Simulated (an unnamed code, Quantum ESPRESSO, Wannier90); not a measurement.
# Ballistic channels from Wannier functions: zigzag Li chain, bond 2.95 Å, width 1.2 Å, part 2 of 6

How many channels does the wire offer, and does a small Wannier basis get them right? The wire: zigzag Li chain, bond 2.95 Å, width 1.2 Å.

Quantum ESPRESSO 7.5 and Wannier90 3.1.0; plane-wave DFT, PBE, GBRV ultrasoft pseudopotentials; cross-check by the unnamed code with PAW datasets.

So far. Step 2 (Ground state): The run needed 10 iterations to bring the estimated error under 1e-07 Ry; the largest force on any atom, held or free, is 0.16 eV/Å.

### 6. Wannier functions and transport, with num_wann = 2

Level of this step: maximally localised Wannier functions and ballistic conductance; plane-wave DFT, PBE, GBRV ultrasoft pseudopotentials (Wannier90).

Contents of wan_try.win:

```
num_wann = 2
num_bands = 31
num_iter = 200
num_print_cycles = 20
conv_tol = 1e-8
conv_window = 5
guiding_centres = true
dis_num_iter = 1500
dis_conv_tol = 1e-8
dis_win_min = -13.5658
dis_win_max = 6.4342
dis_froz_max = -1.0658
search_shells = 120
fermi_energy = -2.5658

transport = true
transport_mode = bulk
one_dim_axis = z
dist_cutoff = 16.07
dist_cutoff_mode = one_dim
tran_win_min = -4.0
tran_win_max = 2.0
tran_energy_step = 0.02

bands_plot = true
bands_num_points = 96
begin kpoint_path
G 0.0 0.0 0.0 Z 0.0 0.0 0.5
end kpoint_path

begin projections
Li:s
end projections

begin unit_cell_cart
ang
  9.0000000000 0.0000000000 0.0000000000
  0.0000000000 8.0000000000 0.0000000000
  0.0000000000 0.0000000000 5.3898051913
end unit_cell_cart

begin atoms_frac
  Li -0.0666666667 0.0000000000 0.0000000000
  Li 0.0666666667 0.0000000000 0.5000000000
end atoms_frac

mp_grid = 1 1 6
begin kpoints
  0.0 0.0 0.0000000000
  0.0 0.0 0.1666666667
  0.0 0.0 0.3333333333
  0.0 0.0 0.5000000000
  0.0 0.0 0.6666666667
  0.0 0.0 0.8333333333
end kpoints
```

The run is started by

```sh
$ OMP_NUM_THREADS=1 wannier90.x wan_try > wan_try.run.log
```

The program printed:

```text
+---------------------------------------------------+
             |                                                   |
             |                   WANNIER90                       |
             |                                                   |
             +---------------------------------------------------+
             |                                                   |
             |        Welcome to the Maximally-Localized         |
             |        Generalized Wannier Functions code         |
[...]
|  Wannier90 Developer Group:                       |
             |    Giovanni Pizzi    (EPFL)                       |
             |    Valerio Vitale    (Cambridge)                  |
             |    David Vanderbilt  (Rutgers University)         |
             |    Nicola Marzari    (EPFL)                       |
             |    Ivo Souza         (Universidad del Pais Vasco) |
             |    Arash A. Mostofi  (Imperial College London)    |
             |    Jonathan R. Yates (University of Oxford)       |
[...]
|  For the full list of Wannier90 3.x authors,      |
             |  please check the code documentation and the      |
             |  README on the GitHub page of the code            |
[...]
|  Please cite                                      |
[...]
|  [ref] "Wannier90 as a community code:            |
             |        new features and applications",            |
             |        G. Pizzi et al., J. Phys. Cond. Matt. 32,  |
             |        165902 (2020).                             |
[...]
|  in any publications arising from the use of      |
             |  this code. For the method please cite            |
[...]
|  [ref] "Maximally Localized Generalised Wannier   |
             |         Functions for Composite Energy Bands"     |
             |         N. Marzari and D. Vanderbilt              |
             |         Phys. Rev. B 56 12847 (1997)              |
[...]
|  [ref] "Maximally Localized Wannier Functions     |
             |         for Entangled Energy Bands"               |
             |         I. Souza, N. Marzari and D. Vanderbilt    |
             |         Phys. Rev. B 65 035109 (2001)             |
[...]
| Copyright (c) 1996-2020                           |
             |        The Wannier90 Developer Group and          |
             |        individual contributors                    |
[...]
|      Release: 3.1.0        5th March    2020      |
[...]
| This program is free software; you can            |
[...]
|                          7               2                                 |
[...]
| Completeness relation is fully satisfied [Eq. (B1), PRB 56, 12847 (1997)]  |
[...]
|                  b_k Vectors (Ang^-1) and Weights (Ang^2)                  |
 |                  ----------------------------------------                  |
 |            No.         b_k(x)      b_k(y)      b_k(z)        w_b           |
 |            ---        --------------------------------     --------        |
 |             1         0.000000    0.000000    0.194292    13.245212        |
 |             2         0.000000    0.000000   -0.194292    13.245212        |
 |             3         0.698132    0.000000    0.000000     1.025877        |
 |             4        -0.698132    0.000000    0.000000     1.025877        |
 |             5         0.000000    0.785398    0.000000     0.810569        |
 |             6         0.000000   -0.785398    0.000000     0.810569        |
[...]
|                           b_k Directions (Ang^-1)                          |
 |                           -----------------------                          |
 |            No.           x           y           z                         |
 |            ---        --------------------------------                     |
 |             1         0.000000    0.000000    0.194292                     |
 |             2         0.698132    0.000000    0.000000                     |
 |             3         0.000000    0.785398    0.000000                     |
[...]
 *============================================================================*

 Starting a new Wannier90 calculation ...

 Reading overlaps from wan_try.mmn

 Reading projections from wan_try.amn

 *------------------------------- DISENTANGLE --------------------------------*
 +----------------------------------------------------------------------------+
 |                              Energy  Windows                               |
 |                              ---------------                               |
 |                   Outer:  -13.56580  to    6.43420  (eV)                   |
 |                   Inner:  -13.56580  to   -1.06580  (eV)                   |
 +----------------------------------------------------------------------------+
 ERROR AT K-POINT    1 THERE ARE  3 BANDS INSIDE THE INNER WINDOW AND ONLY 2 TARGET BANDS
BANDS: (eV)  -3.54736   -1.30017   -1.11079   -0.59869   -0.16337    0.73909    1.74867    1.99876    2.33232    2.43362
   2.48617    3.47147    3.55020    3.70489    4.57756    4.72474    4.77581    5.23773    5.34826    5.79754
   5.89099    5.99483
 Exiting.......
 dis_windows: More states in the frozen window than target WFs
[the rest left out]
[key lines of the parts left out:]
|  Fermi energy (eV)                         :            -2.566             |
```

The program refused the input before any cycle.

The fault put into the input: more states in the frozen window than Wannier functions (num_wann = 2).

The frozen window can't hold more states than there are functions: narrow it or add projections.

[end of part 2 of 6]

[Logs are printed without paths, hosts, clocks, repeated set-up lines and the standing remarks that a program may print on its own settings, such as how far it seeks lower states.]

[Hosts, paths, dates, database ids (printed as entryN), source tags and the programs' standing remarks are cut or masked in the printed files.]

[Maps of the electrostatic potential energy from the unnamed code leave out the sawtooth potential of an applied field or a dipole correction, so their vacuum need not be flat; planar profiles and work functions include it.]
